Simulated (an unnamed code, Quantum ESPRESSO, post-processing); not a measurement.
# Charging Be(0001), 4 layers, one monolayer of N on fcc sites, part 3 of 5

Aim: potential against charge for Be(0001), 4 layers, one monolayer of N on fcc sites facing a metal electrode, and the capacitance that follows.

Quantum ESPRESSO 7.5; plane-wave DFT, PBE, GBRV ultrasoft pseudopotentials; geometry by the unnamed code with PAW datasets.

So far. Step 3 (SCF with pw.x: charge -0.0136 e): Gauss's law asks for a slope of 180.95 q/A = -0.542 eV/Å in the gap; the run gives -0.543. Step 4 (Ground state: charge -0.0068 e): The electrode's potential over the Fermi level goes from 4.784 to 6.437 eV, the far face's from 5.250 to 5.261 eV.

**5. Ground state**

q2.in

```
&control
  prefix = 'q2'
  outdir = './out'
  pseudo_dir = './pseudo'
  calculation = 'scf'
  tprnfor = .true.
/
&system
  ibrav = 0
  nat = 5
  ntyp = 2
  ecutwfc = 40
  ecutrho = 200
  occupations = 'smearing'
  smearing = 'mv'
  degauss = 0.02
  assume_isolated = 'esm'
  esm_bc = 'bc3'
  tot_charge = 0.0
/
&electrons
  conv_thr = 1e-08
  mixing_beta = 0.4
  electron_maxstep = 120
  mixing_mode = 'local-TF'
  startingpot = 'file'
/
ATOMIC_SPECIES
  Be  9.0122  be_pbe_v1.4.uspp.F.UPF
  N   14.0070  n_pbe_v1.2.uspp.F.UPF
CELL_PARAMETERS angstrom
  2.29000000001942 0.00000000000000 0.00000000000000
  1.14500000000971 1.98319817468318 0.00000000000000
  0.00000000000000 0.00000000000000 23.38264500000000
ATOMIC_POSITIONS crystal
  Be  0.666666666667 0.666666666667 -0.079058285609
  Be  -0.000000000000 -0.000000000000 -0.002325520709
  Be  0.666666666667 0.666666666667 0.074038089127
  Be  -0.000000000000 -0.000000000000 0.159999755853
  N   0.333333333333 0.333333333333 0.206494681277
K_POINTS automatic
  12 12 1 0 0 0
```

Command:

```sh
$ cp -r out/q1.save out/q2.save
$ OMP_NUM_THREADS=1 mpirun -n 2 pw.x -nk 2 -in q2.in > q2.out
```

The log of the run:

```text
[banner, memory and clock lines left out]
Program PWSCF v.7.5 starts
[...]
Message from routine setup:
[...]
number of electrons       =        21.00
     number of Kohn-Sham states=           15
     kinetic-energy cutoff     =      40.0000  Ry
     charge density cutoff     =     200.0000  Ry
[...]
number of k points=    19  Marzari-Vanderbilt smearing, width (Ry)=  0.0200
[...]
Dense  grid:    34207 G-vectors     FFT dimensions: (  20,  20, 200)
[...]
The initial density is read from file :
[...]
negative rho (up, down):  1.467E-04 0.000E+00
     Starting wfcs are   24 randomized atomic wfcs
[...]
negative rho (up, down):  2.401E-04 0.000E+00
[...]
estimated scf accuracy    <       0.14091858 Ry
[...]
negative rho (up, down):  6.191E-04 0.000E+00
[...]
estimated scf accuracy    <       0.04875594 Ry
[...]
negative rho (up, down):  5.381E-04 0.000E+00
[...]
estimated scf accuracy    <       0.00575601 Ry
[...]
negative rho (up, down):  6.677E-04 0.000E+00
[...]
estimated scf accuracy    <       0.00434581 Ry
[...]
negative rho (up, down):  4.246E-04 0.000E+00
[...]
estimated scf accuracy    <       0.00047509 Ry
[...]
negative rho (up, down):  1.480E-04 0.000E+00
[...]
estimated scf accuracy    <       0.00018241 Ry
[...]
negative rho (up, down):  4.583E-05 0.000E+00
[...]
estimated scf accuracy    <       0.00088751 Ry
[...]
negative rho (up, down):  1.197E-05 0.000E+00
[...]
estimated scf accuracy    <       0.00001815 Ry
[...]
negative rho (up, down):  1.261E-05 0.000E+00
[...]
estimated scf accuracy    <       0.00012788 Ry
[...]
negative rho (up, down):  5.245E-05 0.000E+00
[...]
estimated scf accuracy    <       0.00014319 Ry
[...]
negative rho (up, down):  5.479E-05 0.000E+00
[...]
estimated scf accuracy    <       0.00000770 Ry
[...]
negative rho (up, down):  3.936E-05 0.000E+00
[...]
estimated scf accuracy    <       0.00001839 Ry
[...]
negative rho (up, down):  3.345E-05 0.000E+00
[...]
estimated scf accuracy    <       0.00000431 Ry
[...]
negative rho (up, down):  4.944E-05 0.000E+00
[...]
estimated scf accuracy    <       0.00000210 Ry
[...]
negative rho (up, down):  6.451E-05 0.000E+00
[...]
estimated scf accuracy    <       0.00000214 Ry
[...]
negative rho (up, down):  1.109E-04 0.000E+00
[...]
estimated scf accuracy    <       0.00000039 Ry
[...]
negative rho (up, down):  1.125E-04 0.000E+00
[...]
estimated scf accuracy    <       0.00000060 Ry
[...]
negative rho (up, down):  1.350E-04 0.000E+00
[...]
estimated scf accuracy    <       0.00000015 Ry
[...]
negative rho (up, down):  1.455E-04 0.000E+00
[...]
estimated scf accuracy    <       0.00000004 Ry
[...]
negative rho (up, down):  1.486E-04 0.000E+00
[...]
the Fermi energy is    -8.0896 ev
!    total energy              =    -132.90209363 Ry
     estimated scf accuracy    <          7.4E-09 Ry
     smearing contrib. (-TS)   =       0.00036301 Ry
     internal energy E=F+TS    =    -132.90245664 Ry
[...]
one-electron contribution =  -10940.67797101 Ry
     hartree contribution      =    5448.66431567 Ry
     xc contribution           =     -25.48803426 Ry
     ewald contribution        =    5384.59923296 Ry
     convergence has been achieved in  20 iterations
     negative rho (up, down):  1.486E-04 0.000E+00
[...]
Total force =     0.005452     Total SCF correction =     0.000098
[...]
```

Numbers from this step:

* Fermi energy: -8.090 eV
* vacuum line at the lower end of the cell, over the Fermi level: 5.257 eV
* slope of the potential above: -2.58e-5 eV/Å
* vacuum line at the upper end of the cell, over the Fermi level: 8.090 eV

The run needed 20 iterations to bring the estimated error under 1e-08 Ry.

The electrode's potential over the Fermi level goes from 6.437 to 8.090 eV, the far face's from 5.261 to 5.257 eV.

**6. Self-consistent run: charge 0.0068 e**

q3.in, as its differences from the input of step 5:

```diff
@@ -1,3 +1,3 @@
 &control
-  prefix = 'q2'
+  prefix = 'q3'
   outdir = './out'
@@ -18,3 +18,3 @@
   esm_bc = 'bc3'
-  tot_charge = 0.0
+  tot_charge = 0.0068
 /
```

Command:

```sh
$ cp -r out/q2.save out/q3.save
$ OMP_NUM_THREADS=1 mpirun -n 2 pw.x -nk 2 -in q3.in > q3.out
```

The log of the run:

```text
[banner, memory and clock lines left out]
Program PWSCF v.7.5 starts
[...]
Message from routine setup:
[...]
number of electrons       =        20.99
     number of Kohn-Sham states=           14
     kinetic-energy cutoff     =      40.0000  Ry
     charge density cutoff     =     200.0000  Ry
[...]
number of k points=    19  Marzari-Vanderbilt smearing, width (Ry)=  0.0200
[...]
Dense  grid:    34207 G-vectors     FFT dimensions: (  20,  20, 200)
[...]
The initial density is read from file :
[...]
negative rho (up, down):  1.485E-04 0.000E+00
     Starting wfcs are   24 randomized atomic wfcs
[...]
negative rho (up, down):  2.518E-04 0.000E+00
[...]
estimated scf accuracy    <       0.14289201 Ry
[...]
negative rho (up, down):  6.543E-04 0.000E+00
[...]
estimated scf accuracy    <       0.04948154 Ry
[...]
negative rho (up, down):  5.663E-04 0.000E+00
[...]
estimated scf accuracy    <       0.00570695 Ry
[...]
negative rho (up, down):  7.056E-04 0.000E+00
[...]
estimated scf accuracy    <       0.00441612 Ry
[...]
negative rho (up, down):  4.751E-04 0.000E+00
[...]
estimated scf accuracy    <       0.00049945 Ry
[...]
negative rho (up, down):  1.502E-04 0.000E+00
[...]
estimated scf accuracy    <       0.00021315 Ry
[...]
negative rho (up, down):  4.676E-05 0.000E+00
[...]
estimated scf accuracy    <       0.00110687 Ry
[...]
negative rho (up, down):  1.334E-05 0.000E+00
[...]
estimated scf accuracy    <       0.00005152 Ry
[...]
negative rho (up, down):  8.887E-06 0.000E+00
[...]
estimated scf accuracy    <       0.00020342 Ry
[...]
negative rho (up, down):  3.993E-05 0.000E+00
[...]
estimated scf accuracy    <       0.00017228 Ry
[...]
negative rho (up, down):  5.417E-05 0.000E+00
[...]
estimated scf accuracy    <       0.00000940 Ry
[...]
negative rho (up, down):  2.163E-05 0.000E+00
[...]
estimated scf accuracy    <       0.00002181 Ry
[...]
negative rho (up, down):  3.751E-05 0.000E+00
[...]
estimated scf accuracy    <       0.00000429 Ry
[...]
negative rho (up, down):  6.600E-05 0.000E+00
[...]
estimated scf accuracy    <       0.00000230 Ry
[...]
negative rho (up, down):  7.723E-05 0.000E+00
[...]
estimated scf accuracy    <       0.00000179 Ry
[...]
negative rho (up, down):  1.144E-04 0.000E+00
[...]
estimated scf accuracy    <       0.00000043 Ry
[...]
negative rho (up, down):  1.154E-04 0.000E+00
[...]
estimated scf accuracy    <       0.00000029 Ry
[...]
negative rho (up, down):  1.453E-04 0.000E+00
[...]
estimated scf accuracy    <       0.00000004 Ry
[...]
negative rho (up, down):  1.502E-04 0.000E+00
[...]
the Fermi energy is    -9.7470 ev
!    total energy              =    -132.89763664 Ry
     estimated scf accuracy    <          8.7E-09 Ry
     smearing contrib. (-TS)   =       0.00038711 Ry
     internal energy E=F+TS    =    -132.89802375 Ry
[...]
one-electron contribution =  -10938.12950994 Ry
     hartree contribution      =    5446.11475540 Ry
     xc contribution           =     -25.48250217 Ry
     ewald contribution        =    5384.59923296 Ry
     convergence has been achieved in  19 iterations
     negative rho (up, down):  1.502E-04 0.000E+00
[...]
Total force =     0.006135     Total SCF correction =     0.000185
[...]
```

Read from the output:

| Item | Value |
| --- | --- |
| Fermi energy | -9.747 eV |
| vacuum line at the lower end of the cell, over the Fermi level | 5.259 eV |
| slope of the potential above | 0.2713 eV/Å |
| vacuum line at the upper end of the cell, over the Fermi level | 9.747 eV |

The electrode's potential over the Fermi level goes from 8.090 to 9.747 eV, the far face's from 5.257 to 5.259 eV.

**7. Ground state: charge 0.0136 e**

q4.in, as its differences from the input of step 6:

```diff
@@ -1,3 +1,3 @@
 &control
-  prefix = 'q3'
+  prefix = 'q4'
   outdir = './out'
@@ -18,3 +18,3 @@
   esm_bc = 'bc3'
-  tot_charge = 0.0068
+  tot_charge = 0.0136
 /
```

Command:

```sh
$ cp -r out/q3.save out/q4.save
$ OMP_NUM_THREADS=1 mpirun -n 2 pw.x -nk 2 -in q4.in > q4.out
```

The log of the run:

```text
[banner, memory and clock lines left out]
Program PWSCF v.7.5 starts
[...]
Message from routine setup:
[...]
number of electrons       =        20.99
     number of Kohn-Sham states=           14
     kinetic-energy cutoff     =      40.0000  Ry
     charge density cutoff     =     200.0000  Ry
[...]
number of k points=    19  Marzari-Vanderbilt smearing, width (Ry)=  0.0200
[...]
Dense  grid:    34207 G-vectors     FFT dimensions: (  20,  20, 200)
[...]
The initial density is read from file :
[...]
negative rho (up, down):  1.501E-04 0.000E+00
     Starting wfcs are   24 randomized atomic wfcs
[...]
negative rho (up, down):  2.513E-04 0.000E+00
[...]
estimated scf accuracy    <       0.14505383 Ry
[...]
negative rho (up, down):  6.470E-04 0.000E+00
[...]
estimated scf accuracy    <       0.04926933 Ry
[...]
negative rho (up, down):  5.657E-04 0.000E+00
[...]
estimated scf accuracy    <       0.00519256 Ry
[...]
negative rho (up, down):  6.999E-04 0.000E+00
[...]
estimated scf accuracy    <       0.00424015 Ry
[...]
negative rho (up, down):  4.661E-04 0.000E+00
[...]
estimated scf accuracy    <       0.00053455 Ry
[...]
negative rho (up, down):  8.483E-05 0.000E+00
[...]
estimated scf accuracy    <       0.00020491 Ry
[...]
negative rho (up, down):  4.718E-05 0.000E+00
[...]
estimated scf accuracy    <       0.00132243 Ry
[...]
negative rho (up, down):  6.511E-06 0.000E+00
[...]
estimated scf accuracy    <       0.00002316 Ry
[...]
negative rho (up, down):  6.516E-06 0.000E+00
[...]
estimated scf accuracy    <       0.00007231 Ry
[...]
negative rho (up, down):  8.994E-05 0.000E+00
[...]
estimated scf accuracy    <       0.00004336 Ry
[...]
negative rho (up, down):  1.004E-04 0.000E+00
[...]
estimated scf accuracy    <       0.00000943 Ry
[...]
negative rho (up, down):  3.993E-05 0.000E+00
[...]
estimated scf accuracy    <       0.00002764 Ry
[...]
negative rho (up, down):  3.221E-05 0.000E+00
[...]
estimated scf accuracy    <       0.00000714 Ry
[...]
negative rho (up, down):  5.962E-05 0.000E+00
[...]
estimated scf accuracy    <       0.00000118 Ry
[...]
negative rho (up, down):  6.767E-05 0.000E+00
[...]
estimated scf accuracy    <       0.00000506 Ry
[...]
negative rho (up, down):  1.066E-04 0.000E+00
[...]
estimated scf accuracy    <       0.00000038 Ry
[...]
negative rho (up, down):  1.198E-04 0.000E+00
[...]
estimated scf accuracy    <       0.00000031 Ry
[...]
negative rho (up, down):  1.407E-04 0.000E+00
[...]
estimated scf accuracy    <       0.00000014 Ry
[...]
negative rho (up, down):  1.443E-04 0.000E+00
[...]
estimated scf accuracy    <       0.00000019 Ry
[...]
negative rho (up, down):  1.497E-04 0.000E+00
[...]
estimated scf accuracy    <       0.00000012 Ry
[...]
negative rho (up, down):  1.517E-04 0.000E+00
[...]
the Fermi energy is   -11.4072 ev
!    total energy              =    -132.89235040 Ry
     estimated scf accuracy    <          9.0E-09 Ry
     smearing contrib. (-TS)   =       0.00041412 Ry
     internal energy E=F+TS    =    -132.89276453 Ry
[...]
one-electron contribution =  -10935.58077915 Ry
     hartree contribution      =    5443.56565725 Ry
     xc contribution           =     -25.47687559 Ry
     ewald contribution        =    5384.59923296 Ry
     convergence has been achieved in  21 iterations
     negative rho (up, down):  1.517E-04 0.000E+00
[...]
Total force =     0.007069     Total SCF correction =     0.000255
[...]
```

This step gave:

- Fermi energy: -11.41 eV
- vacuum line at the lower end of the cell, over the Fermi level: 5.268 eV
- slope of the potential above: 0.5427 eV/Å
- vacuum line at the upper end of the cell, over the Fermi level: 11.41 eV

The electrode's potential over the Fermi level goes from 9.747 to 11.408 eV, the far face's from 5.259 to 5.268 eV.

**8. SCF with pw.x: charge 0.0272 e**

q5.in, as its differences from the input of step 7:

```diff
@@ -1,3 +1,3 @@
 &control
-  prefix = 'q4'
+  prefix = 'q5'
   outdir = './out'
@@ -18,3 +18,3 @@
   esm_bc = 'bc3'
-  tot_charge = 0.0136
+  tot_charge = 0.0272
 /
```

Command:

```sh
$ cp -r out/q4.save out/q5.save
$ OMP_NUM_THREADS=1 mpirun -n 2 pw.x -nk 2 -in q5.in > q5.out
```

The log of the run:

```text
[banner, memory and clock lines left out]
Program PWSCF v.7.5 starts
[...]
Message from routine setup:
[...]
number of electrons       =        20.97
     number of Kohn-Sham states=           14
     kinetic-energy cutoff     =      40.0000  Ry
     charge density cutoff     =     200.0000  Ry
[...]
number of k points=    19  Marzari-Vanderbilt smearing, width (Ry)=  0.0200
[...]
Dense  grid:    34207 G-vectors     FFT dimensions: (  20,  20, 200)
[...]
The initial density is read from file :
[...]
negative rho (up, down):  1.516E-04 0.000E+00
     Starting wfcs are   24 randomized atomic wfcs
[...]
negative rho (up, down):  7.292E-04 0.000E+00
[...]
estimated scf accuracy    <       0.71125387 Ry
[...]
negative rho (up, down):  1.313E-03 0.000E+00
[...]
estimated scf accuracy    <       0.12554787 Ry
[...]
negative rho (up, down):  1.678E-03 0.000E+00
[...]
estimated scf accuracy    <       0.01131933 Ry
[...]
negative rho (up, down):  1.403E-03 0.000E+00
[...]
estimated scf accuracy    <       0.01137029 Ry
[...]
negative rho (up, down):  1.303E-03 0.000E+00
[...]
estimated scf accuracy    <       0.00106475 Ry
[...]
negative rho (up, down):  7.200E-04 0.000E+00
[...]
estimated scf accuracy    <       0.01927294 Ry
[...]
negative rho (up, down):  3.737E-05 0.000E+00
[...]
estimated scf accuracy    <       0.00200320 Ry
[...]
negative rho (up, down):  3.674E-06 0.000E+00
[...]
estimated scf accuracy    <       0.00026527 Ry
[...]
negative rho (up, down):  3.570E-06 0.000E+00
[...]
estimated scf accuracy    <       0.00027319 Ry
[...]
negative rho (up, down):  3.729E-06 0.000E+00
[...]
estimated scf accuracy    <       0.00038817 Ry
[...]
negative rho (up, down):  1.226E-05 0.000E+00
[...]
estimated scf accuracy    <       0.00113952 Ry
[...]
negative rho (up, down):  3.143E-05 0.000E+00
[...]
estimated scf accuracy    <       0.00020843 Ry
[...]
negative rho (up, down):  9.194E-06 0.000E+00
[...]
estimated scf accuracy    <       0.00004219 Ry
[...]
negative rho (up, down):  5.666E-06 0.000E+00
[...]
estimated scf accuracy    <       0.00004227 Ry
[...]
negative rho (up, down):  4.085E-05 0.000E+00
[...]
estimated scf accuracy    <       0.00000749 Ry
[...]
negative rho (up, down):  6.885E-05 0.000E+00
[...]
estimated scf accuracy    <       0.00000152 Ry
[...]
negative rho (up, down):  7.864E-05 0.000E+00
[...]
estimated scf accuracy    <       0.00000189 Ry
[...]
negative rho (up, down):  1.244E-04 0.000E+00
[...]
estimated scf accuracy    <       0.00000046 Ry
[...]
negative rho (up, down):  1.340E-04 0.000E+00
[...]
estimated scf accuracy    <       0.00000015 Ry
[...]
negative rho (up, down):  1.480E-04 0.000E+00
[...]
estimated scf accuracy    <       0.00000007 Ry
[...]
negative rho (up, down):  1.482E-04 0.000E+00
[...]
estimated scf accuracy    <       0.00000002 Ry
[...]
negative rho (up, down):  1.476E-04 0.000E+00
[...]
estimated scf accuracy    <       0.00000001 Ry
[...]
negative rho (up, down):  1.544E-04 0.000E+00
[...]
the Fermi energy is   -14.7376 ev
!    total energy              =    -132.87928406 Ry
     estimated scf accuracy    <          5.8E-09 Ry
     smearing contrib. (-TS)   =       0.00047554 Ry
     internal energy E=F+TS    =    -132.87975960 Ry
[...]
one-electron contribution =  -10930.45776583 Ry
     hartree contribution      =    5438.44442652 Ry
     xc contribution           =     -25.46565326 Ry
     ewald contribution        =    5384.59923296 Ry
     convergence has been achieved in  23 iterations
     negative rho (up, down):  1.544E-04 0.000E+00
[...]
Total force =     0.008995     Total SCF correction =     0.000219
[...]
```

This step gave:

* Fermi energy: -14.74 eV
* vacuum line at the lower end of the cell, over the Fermi level: 5.269 eV
* slope of the potential above: 1.085 eV/Å
* vacuum line at the upper end of the cell, over the Fermi level: 14.74 eV

The electrode's potential over the Fermi level goes from 11.408 to 14.739 eV, the far face's from 5.268 to 5.269 eV.

Gauss's law asks for a slope of 180.95 q/A = 1.084 eV/Å in the gap; the run gives 1.085.

Each curve counts from the Fermi level of its own run.

The potential energy (potential at -0.0136 e) oscillates, so the rows of the table below give means over windows of 1.87 Å about each position, cut where the curve ends. Its maxima inside the range that stand out by 2 % of the span (Å: eV): -0.9: -1.09, 0.8: -1.32, 2.7: -0.420, 4.2: -7.41, 6.4: 7.49. Its minima: -1.9: -7.13, 0.0: -7.40, 1.8: -7.73, 3.5: -7.95, 4.8: -17.0.

The runs together. Table of potential energy by z; means over each step:

```
 z (Å)  potential at -0.0136 e (eV)  potential at -0.0068 e (eV)  potential at 0 e (eV)  potential at 0.0068 e (eV)  potential at 0.0136 e (eV)  potential at 0.0272 e (eV)
-10.75                         5.25                         5.26                   5.26                        5.26                        5.27                        5.27
 -8.88                         5.25                         5.26                   5.26                        5.26                        5.27                        5.27
 -7.01                         5.25                         5.26                   5.26                        5.26                        5.27                        5.27
 -5.14                         5.23                         5.24                   5.24                        5.24                        5.25                        5.25
 -3.27                         3.05                         3.06                   3.06                        3.06                        3.07                        3.07
 -1.40                        -4.64                        -4.63                  -4.64                       -4.64                       -4.63                       -4.64
  0.47                        -4.98                        -4.97                  -4.97                       -4.97                       -4.96                       -4.96
  2.34                        -4.39                        -4.38                  -4.38                       -4.37                       -4.37                       -4.36
  4.21                        -9.92                        -9.91                  -9.90                       -9.90                       -9.89                       -9.88
  6.08                         5.49                         5.66                   5.83                        6.00                        6.18                        6.53
  7.95                         6.81                         7.45                   8.09                        8.73                        9.38                        10.7
  9.82                         5.80                         6.95                   8.09                        9.24                        10.4                        12.7
```

**9. Potential against charge, and the capacitance**

Numbers from this step:

- mean capacitance (straight-line fit): 1.446 μF/cm²
- effective gap ε₀/C: 6.123 Å

Electrode's potential less the Fermi level against charge of the slab:

```
charge of the slab (1e13 e/cm²)  electrode's potential less the Fermi level (eV)
                          -2.99                                             4.78
                          -1.50                                             6.44
                           0.00                                             8.09
                           1.50                                             9.75
                           2.99                                             11.4
                           5.99                                             14.7
```

The differential capacitance by charge of the slab:

```
charge of the slab (1e13 e/cm²)  differential capacitance (μF/cm²)
                          -2.25                               1.45
                          -0.75                               1.45
                           0.75                               1.45
                           2.25                               1.44
                           4.49                               1.44
```

(Continued in part 4 of 5.)

[Logs are printed without paths, hosts, clocks, repeated set-up lines and the standing remarks that a program may print on its own settings, such as how far it seeks lower states.]

[Hosts, paths, dates, database ids (printed as entryN), source tags and the programs' standing remarks are cut or masked in the printed files.]

[Maps of the electrostatic potential energy from the unnamed code leave out the sawtooth potential of an applied field or a dipole correction, so their vacuum need not be flat; planar profiles and work functions include it.]
